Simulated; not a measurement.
# Thickness series of a Hf/GaN/TaC junction, part 4 of 7

Aim: the conductance of Hf/GaN/TaC junctions as the barrier thickens. The lower electrode is Hf hcp(0001), the upper one TaC rock salt(111); the barrier is GaN zinc blende(111) (whole bilayers). In the first transport cell, after relaxation, the nearest pair of electrode and barrier is Hf–N at 2.49 Å, at a slant, at the lower face and C–Ga at 2.46 Å, at a slant, at the upper one. All share a net of side 3.2 Å, which strains the lower electrode by +0.0 %, the upper one by +1.0 % and the barrier by -0.5 %, against typed lattice constants near PBE's. The first steps treat the bulk electrodes alone.

PBE DFT, plane waves, PAW files (the session's first sound run).

So far, transmission at the Fermi level (a spin, zone mean): step 5 (transmission over a wide range of energy) 0.00653. Also channels of the lower lead: step 5 0.708.

## (6) Conductance on a fine mesh, atomic planes in the barrier 4, gap between the electrodes 6.85 Å

Level of this step: PBE DFT, plane waves, PAW files; ballistic transmission by layer matching between semi-infinite leads.

System of this step: Hf/GaN/TaC. The cell holds 30 atoms: 11 Hf, 2 N, 2 Ga, 8 C and 7 Ta. Cell: a = 3.200 Å, b = 3.200 Å, c = 63.968 Å, α = 90.0°, β = 90.0°, γ = 120.0°. Regions: left electrode, 11 atoms (11 Hf); barrier, 4 atoms (2 N and 2 Ga); right electrode, 15 atoms (8 C and 7 Ta). Vacuum lies along c.

The conductance needs T(E) within ten thermal energies of the Fermi level, on steps under 1.5 kT, and a finer mesh (30×30), since the current can rest on few wavevectors.

The input, input.yaml:

```yaml
crystal:
  lattice:
    - [3.2, 0.0, 0.0]
    - [-1.6, 2.7712812921, 0.0]
    - [0.0, 0.0, 63.9682797566]
  atoms:
    - { symbol: Hf, position: [0.0, 0.0, 0.1094292363] }
    - { symbol: Hf, position: [0.33333333, 0.66666667, 0.1491253106] }
    - { symbol: Hf, position: [0.0, 0.0, 0.188821385] }
    - { symbol: Hf, position: [0.33333333, 0.66666667, 0.2285174593] }
    - { symbol: Hf, position: [0.0, 0.0, 0.2682135337] }
    - { symbol: Hf, position: [0.33333333, 0.66666667, 0.307909608] }
    - { symbol: Hf, position: [0.0, 0.0, 0.3476056824] }
    - { symbol: Hf, position: [0.33333333, 0.66666667, 0.3873017567] }
    - { symbol: Hf, position: [0.0, 0.0, 0.426997831] }
    - { symbol: Hf, position: [0.33333333, 0.66666667, 0.4666939054] }
    - { symbol: Hf, position: [0.0, 0.0, 0.5055469108] }
    - { symbol: "N", position: [0.33333333, 0.66666667, 0.531607238] }
    - { symbol: Ga, position: [0.66666667, 0.33333333, 0.5449510394] }
    - { symbol: "N", position: [0.66666667, 0.33333333, 0.5745567186] }
    - { symbol: Ga, position: [0.0, 0.0, 0.587338274] }
    - { symbol: C, position: [0.33333333, 0.66666667, 0.6126204992] }
    - { symbol: Ta, position: [0.66666667, 0.33333333, 0.6300446808] }
    - { symbol: C, position: [0.0, 0.0, 0.6500851487] }
    - { symbol: Ta, position: [0.33333333, 0.66666667, 0.6701256166] }
    - { symbol: C, position: [0.66666667, 0.33333333, 0.6901660845] }
    - { symbol: Ta, position: [0.0, 0.0, 0.7102065524] }
    - { symbol: C, position: [0.33333333, 0.66666667, 0.7302470204] }
    - { symbol: Ta, position: [0.66666667, 0.33333333, 0.7502874883] }
    - { symbol: C, position: [0.0, 0.0, 0.7703279562] }
    - { symbol: Ta, position: [0.33333333, 0.66666667, 0.7903684241] }
    - { symbol: C, position: [0.66666667, 0.33333333, 0.810408892] }
    - { symbol: Ta, position: [0.0, 0.0, 0.83044936] }
    - { symbol: C, position: [0.33333333, 0.66666667, 0.8504898279] }
    - { symbol: Ta, position: [0.66666667, 0.33333333, 0.8705302958] }
    - { symbol: C, position: [0.0, 0.0, 0.8905707637] }
kpoints:
  mp_grid: { grid: [12, 12, 1] }
scf:
  occupations: { method: fermi_dirac, width: 0.1 }
  max_iter: 150
hamiltonian:
  xc: pbe
output:
  transmission:
    kmesh: [30, 30]
    e_range: [-0.26, 0.27]
    de: 0.0375
    leads: [[4, 6], [22, 24]]
```

The run is started by

```
$ dft run input.yaml --threads 4 --pin off --max-ram 12288MiB --backend cpu --events-out ev --progress --plain --runs-dir out
```

Numbers of over 12 decimals in the logs are rounded to 6 here.

Output:

```text
[...]
Crystal: 30 atoms, lattice volume = 567.277 Å³
Basis set: ecut = 420 eV, 11253 PW (Γ)
Bands: 267, of which v1, the nominal top of the filled ones, is band 223 counted from 1 (222 counted from 0)
Symmetry: 6 space group operations
[...]
k-points: 19 of 144 (time reversal used)
[...]
SCF iter   1: F=—  HF=-252807.779410 eV  |F-HF|=—  |Δ(HF+E_count)|=         —  Δρ=1.82e-2  dr2=3.14e2  ethr=1.77e-3  ⟨swp⟩=6.9  Hψ=20461  notcnv=0  defer=41
[...]
SCF iter  11: F=-252806.214968 eV  HF=-252806.214968 eV  |F-HF|=5.98e-8  |Δ(HF+E_count)|=   2.32e-8  Δρ=1.72e-6  dr2=7.29e-8  ethr=2.25e-11  ⟨swp⟩=13.1  Hψ=21694  notcnv=0
SCF 1 converged in 11 iterations: F = -252806.214968 eV  dr2 = 7.29e-8
[...]
transmission: 452 of 4459 steps passed
transmission: 893 of 4459 steps passed
[...]
transmission: 4459 of 4459 steps passed
SCF converged after 11 iterations
Free energy (F): -252806.214968 eV
[...]
Internal energy: -252805.656911 eV  (E = F + TS)
E sigma→0 (E₀):  -252805.935940 eV
Entropy (-TS):   -0.558056 eV (-18.602 meV/atom)
Fermi energy:    14.018694 eV
[...]
--- Band table (eV; the first three rows and the last of 19) ---
  k-point 0: bands = [... 219 lower, 14.2643, 14.2643, 14.3544, 14.4213, 14.5160, 14.5688, 14.7175, 14.8318, ... 40 higher]
  k-point 1: bands = [... 219 lower, 14.3557, 14.3599, 14.4365, 14.5860, 14.6506, 14.6805, 14.7139, 14.7326, ... 40 higher]
  k-point 2: bands = [... 219 lower, 14.0424, 14.0893, 14.1086, 14.2314, 14.3240, 14.3443, 14.4528, 14.4816, ... 40 higher]
  k-point 18: bands = [... 219 lower, 13.3908, 13.8461, 13.8750, 13.9068, 14.0128, 14.0168, 14.1719, 14.1879, ... 40 higher]
--- Transmission ---
  basis      : 85 plane waves across, 49 finite elements along
  points     : 91, standing for a mesh of 30 x 30
  filling    : by the input's occupations and mesh, since the crystals that have channels conduct as metals do. If one of these is a semiconductor, that mesh has misplaced its level
[...]
filled         : 24.6 meV under the level at which it is neutral
    channels       : 6.733333e-1 a spin
    conductance    : 5.8166e14 S/m² at 300 K; may be off by some 0.1 % by where its bands' edges are placed, 7.5 % from the k-mesh, 1.8 % from the distance to neutral
    slowest decay  : 0.0554 /Å at (0.2000, 0.0000)
[...]
filled         : 21.7 meV under the level at which it is neutral
    channels       : 1.280000e0 a spin
[...]
slowest decay  : 0.0202 /Å at (0.3333, 0.3000)
  junction   : crystal 0 to crystal 1, 20.27 to 47.88 Å
    transmission   : 1.020270e-2 a spin
    conductance    : 8.6047e12 S/m² at 300 K (8.2307e12 on every other point, 8.6668e12 on every other energy)
    error estimate : 0.7 % from the energy spacing and 0.7 % from band edges of the leads and from resonances (wavevectors taken as independent; lower de), 8.8 % from the k-mesh, 21.0 % from the steps of its leads' Hamiltonians or their offsets (lay more layers), 5.0 % from the distance to neutral
    resistance     : 1.1491e-1 Ω µm² beyond half of each lead's own
```

Wall time 5.6 min (4 threads of Arm Neoverse V1, shared host); peak memory 4.3 GiB; 21 min of CPU time.

Numbers from this step:

```
free energy                                         : -252806.2150 eV
Fermi energy                                        : 14.02 eV
transmission at the Fermi level (a spin, zone mean) : 0.01020
channels of the lower lead                          : 0.6733
channels of the upper lead                          : 1.28
potential step in the lower lead                    : 32.5 meV
ballistic conductance of the lower lead             : 5.82e14 S/m²
potential step in the upper lead                    : 23.8 meV
ballistic conductance of the upper lead             : 1.12e15 S/m²
junction conductance                                : 8.60e12 S/m²
error estimates by source, in the log's order       : 0.7, 0.7, 8.8, 21, 5 %
resistance-area product beyond the leads            : 0.1149 Ω um²
```

One spin. Table of transmission, zone mean by energy, zero at the Fermi level:

```tsv
energy (eV)	transmission, zone mean
-0.260	0.00352
-0.223	0.00375
-0.185	0.00431
-0.147	0.00505
-0.110	0.00640
-0.072	0.00795
-0.035	0.00894
0.003	0.0102
0.040	0.0107
0.077	0.0114
0.115	0.0115
0.152	0.0126
0.190	0.0144
0.228	0.0157
0.265	0.0165
```

One spin. Table of open channels, zone mean by energy, zero at the Fermi level:

```tsv
energy (eV)	lower lead	upper lead
-0.260	0.513	1.19
-0.223	0.52	1.22
-0.185	0.618	1.25
-0.147	0.618	1.25
-0.110	0.644	1.26
-0.072	0.624	1.23
-0.035	0.64	1.25
0.003	0.673	1.28
0.040	0.68	1.31
0.077	0.707	1.33
0.115	0.72	1.35
0.152	0.792	1.38
0.190	0.887	1.39
0.228	0.967	1.37
0.265	1.04	1.37
```

Transmission over k1 and k2. At 0.0025 eV from the Fermi level.

Ten even steps from '_' (0.000) to '@' (0.169), each cell a mean:
```
____________________________________________________________
____________________________________________________________
____________________________________________________________
..__________________________________________________________
____________________________________________________________
____________________________________________________________
____________________..______..______________________________
__________________....::::::::....__________________________
______________________--**##%%**==..________________________
__________________....--##@@@@%%@@++::....__________________
______________________::**@@%%##%%%%++::..__________________
____________________....::**@@%%%%@@##--....________________
__________________________..++##@@%%**--____________________
____________________________..--====--::..__________________
..________..________________..__..____......________________
____________________________________________________________
____________________________________________________________
____________________________________________________________
____________________________________________________________
____________________________________________________________
____________________________________________________________
__________..________..__________________..________..________
```
Columns: k1 (b1) from -0.5 to 0.467; rows upwards: k2 (b2) from -0.5 to 0.467.

G = 8.6e12 S/m² (1/G = 0.116 Ω µm²). The largest error estimate is 21 %, from the leads' potential steps. In the worse lead the potential repeats within 32 meV, which the program flags as too much for a lead, so G carries that doubt. By hand, Landauer's formula with T at one energy: G = (e²/h) ΣT / A = 3.874e-5 S × 0.0204 / 8.868 Å² = 8.9e12 S/m², with T summed over both spins. The printed value averages T over the Fermi window and is 0.97 times this.

## (7) Conductance, 32 atoms

System of this step: Hf/GaN/TaC. The cell holds 32 atoms: 11 Hf, 3 N, 3 Ga, 8 C and 7 Ta. Cell: a = 3.200 Å, b = 3.200 Å, c = 66.618 Å, α = 90.0°, β = 90.0°, γ = 120.0°. Regions: left electrode, 11 atoms (11 Hf); barrier, 6 atoms (3 N and 3 Ga); right electrode, 15 atoms (8 C and 7 Ta). Vacuum lies along c.

Barrier layers are added or taken out in the middle, and the relaxed faces stay.

The input, input.yaml:

```yaml
crystal:
  lattice:
    - [3.2, 0.0, 0.0]
    - [-1.6, 2.7712812921, 0.0]
    - [0.0, 0.0, 66.6181932423]
  atoms:
    - { symbol: Hf, position: [0.0, 0.0, 0.1050764012] }
    - { symbol: Hf, position: [0.33333333, 0.66666667, 0.14319346] }
    - { symbol: Hf, position: [0.0, 0.0, 0.1813105188] }
    - { symbol: Hf, position: [0.33333333, 0.66666667, 0.2194275776] }
    - { symbol: Hf, position: [0.0, 0.0, 0.2575446364] }
    - { symbol: Hf, position: [0.33333333, 0.66666667, 0.2956616952] }
    - { symbol: Hf, position: [0.0, 0.0, 0.333778754] }
    - { symbol: Hf, position: [0.33333333, 0.66666667, 0.3718958128] }
    - { symbol: Hf, position: [0.0, 0.0, 0.4100128716] }
    - { symbol: Hf, position: [0.33333333, 0.66666667, 0.4481299304] }
    - { symbol: Hf, position: [0.0, 0.0, 0.4854374555] }
    - { symbol: "N", position: [0.33333333, 0.66666667, 0.5104611648] }
    - { symbol: Ga, position: [0.66666667, 0.33333333, 0.5232741815] }
    - { symbol: "N", position: [0.66666667, 0.33333333, 0.5517022172] }
    - { symbol: Ga, position: [0.0, 0.0, 0.5630458265] }
    - { symbol: "N", position: [0.0, 0.0, 0.5914798418] }
    - { symbol: Ga, position: [0.33333333, 0.66666667, 0.6037529772] }
    - { symbol: C, position: [0.66666667, 0.33333333, 0.6280295356] }
    - { symbol: Ta, position: [0.0, 0.0, 0.6447606246] }
    - { symbol: C, position: [0.33333333, 0.66666667, 0.6640039303] }
    - { symbol: Ta, position: [0.66666667, 0.33333333, 0.683247236] }
    - { symbol: C, position: [0.0, 0.0, 0.7024905417] }
    - { symbol: Ta, position: [0.33333333, 0.66666667, 0.7217338474] }
    - { symbol: C, position: [0.66666667, 0.33333333, 0.7409771531] }
    - { symbol: Ta, position: [0.0, 0.0, 0.7602204588] }
    - { symbol: C, position: [0.33333333, 0.66666667, 0.7794637645] }
    - { symbol: Ta, position: [0.66666667, 0.33333333, 0.7987070703] }
    - { symbol: C, position: [0.0, 0.0, 0.817950376] }
    - { symbol: Ta, position: [0.33333333, 0.66666667, 0.8371936817] }
    - { symbol: C, position: [0.66666667, 0.33333333, 0.8564369874] }
    - { symbol: Ta, position: [0.0, 0.0, 0.8756802931] }
    - { symbol: C, position: [0.33333333, 0.66666667, 0.8949235988] }
kpoints:
  mp_grid: { grid: [12, 12, 1] }
scf:
  occupations: { method: fermi_dirac, width: 0.1 }
  max_iter: 150
hamiltonian:
  xc: pbe
output:
  transmission:
    kmesh: [30, 30]
    e_range: [-0.26, 0.27]
    de: 0.0375
    leads: [[4, 6], [24, 26]]
```

Output:

```text
[...]
Crystal: 32 atoms, lattice volume = 590.777 Å³
Basis set: ecut = 420 eV, 11707 PW (Γ)
Bands: 278, of which v1, the nominal top of the filled ones, is band 232 counted from 1 (231 counted from 0)
Symmetry: 6 space group operations
[...]
k-points: 19 of 144 (time reversal used)
[...]
SCF iter   1: F=—  HF=-256975.608060 eV  |F-HF|=—  |Δ(HF+E_count)|=         —  Δρ=1.82e-2  dr2=3.70e2  ethr=1.77e-3  ⟨swp⟩=7.0  Hψ=21389  notcnv=0  defer=50
[...]
SCF iter  11: F=-256973.961124 eV  HF=-256973.961124 eV  |F-HF|=2.41e-8  |Δ(HF+E_count)|=   3.04e-7  Δρ=1.95e-6  dr2=3.42e-8  ethr=2.16e-11  ⟨swp⟩=15.9  Hψ=25679  notcnv=0
SCF 1 converged in 11 iterations: F = -256973.961124 eV  dr2 = 3.42e-8
[...]
transmission: 488 of 4823 steps passed
transmission: 965 of 4823 steps passed
[...]
transmission: 4823 of 4823 steps passed
SCF converged after 11 iterations
Free energy (F): -256973.961124 eV
[...]
Internal energy: -256973.397941 eV  (E = F + TS)
E sigma→0 (E₀):  -256973.679532 eV
Entropy (-TS):   -0.563183 eV (-17.599 meV/atom)
Fermi energy:    13.895274 eV
[...]
--- Band table (eV; the first three rows and the last of 19) ---
  k-point 0: bands = [... 228 lower, 14.1450, 14.1450, 14.2153, 14.2717, 14.3687, 14.4431, 14.5254, 14.6217, ... 42 higher]
  k-point 1: bands = [... 228 lower, 14.2272, 14.2406, 14.3104, 14.4658, 14.5016, 14.5377, 14.5698, 14.5917, ... 42 higher]
  k-point 2: bands = [... 228 lower, 13.9163, 13.9592, 13.9825, 14.0858, 14.1979, 14.2264, 14.3122, 14.3630, ... 42 higher]
  k-point 18: bands = [... 228 lower, 13.2673, 13.7210, 13.7513, 13.7799, 13.8888, 13.8891, 14.0456, 14.0638, ... 42 higher]
--- Transmission ---
  basis      : 85 plane waves across, 53 finite elements along
  points     : 91, standing for a mesh of 30 x 30
[...]
filled         : 23.5 meV under the level at which it is neutral
    channels       : 6.733333e-1 a spin
[...]
slowest decay  : 0.0563 /Å at (0.2000, 0.0000)
[...]
filled         : 21.7 meV under the level at which it is neutral
    channels       : 1.280000e0 a spin
[...]
slowest decay  : 0.0199 /Å at (0.3333, 0.3000)
  junction   : crystal 0 to crystal 1, 19.12 to 50.53 Å
    transmission   : 5.763991e-3 a spin
[...]
resistance     : 2.0053e-1 Ω µm² beyond half of each lead's own
```

The job ended after 6.6 min (4 threads; peak memory 4.6 GiB).

This step gave:

```
free energy                                         : -256973.9611 eV
Fermi energy                                        : 13.90 eV
transmission at the Fermi level (a spin, zone mean) : 0.005764
potential step in the lower lead                    : 87.4 meV
potential step in the upper lead                    : 24.3 meV
junction conductance                                : 4.95e12 S/m²
error estimates by source, in the log's order       : 1.4, 0.6, 22.6, 45, 4.1 %
resistance-area product beyond the leads            : 0.2005 Ω um²
```

One spin. Transmission, zone mean against energy, zero at the Fermi level:

```tsv
energy (eV)	transmission, zone mean
-0.260	8.0e-4
-0.223	8.5e-4
-0.185	0.00121
-0.147	0.00159
-0.110	0.00230
-0.072	0.00495
-0.035	0.00558
0.003	0.00576
0.040	0.00599
0.077	0.00628
0.115	0.00683
0.152	0.00740
0.190	0.00828
0.228	0.00861
0.265	0.00894
```

One spin. Table of open channels, zone mean by energy, zero at the Fermi level:

```tsv
energy (eV)	lower lead	upper lead
-0.260	0.513	1.19
-0.223	0.533	1.22
-0.185	0.618	1.25
-0.147	0.618	1.25
-0.110	0.644	1.26
-0.072	0.624	1.23
-0.035	0.633	1.25
0.003	0.673	1.28
0.040	0.68	1.31
0.077	0.707	1.33
0.115	0.72	1.35
0.152	0.792	1.38
0.190	0.873	1.39
0.228	0.967	1.37
0.265	1.04	1.37
```

Transmission over k1 and k2. At 0.0025 eV from the Fermi level.

Ten even steps from '_' (0.000) to '@' (0.289), each cell a mean:
```
____________________________________________________________
____________________________________________________________
____________________________________________________________
____________________________________________________________
____________________________________________________________
____________________________________________________________
____________________________________________________________
____________________________________________________________
________________________....::..____________________________
________________________..==##**--__________________________
________________________..==%%@@%%--________________________
__________________________..==##%%++..______________________
______________________________::--::..______________________
____________________________________________________________
____________________________________________________________
____________________________________________________________
____________________________________________________________
____________________________________________________________
____________________________________________________________
____________________________________________________________
____________________________________________________________
____________________________________________________________
```
Columns: k1 (b1) from -0.5 to 0.467; rows upwards: k2 (b2) from -0.5 to 0.467.

G = 5.0e12 S/m² (1/G = 0.202 Ω µm²), 0.58 times the step before of this kind. The largest error estimate is 45 %, from the leads' potential steps. In the worse lead the potential repeats within 87 meV, which the program flags as too much for a lead, so G carries that doubt.

[end of part 4 of 7]

[Logs are printed without paths, hosts, clocks, repeated set-up lines and the standing remarks that a program may print on its own settings, such as how far it seeks lower states.]

[Hosts, paths, dates, database ids (printed as entryN), source tags and the programs' standing remarks are cut or masked in the printed files.]
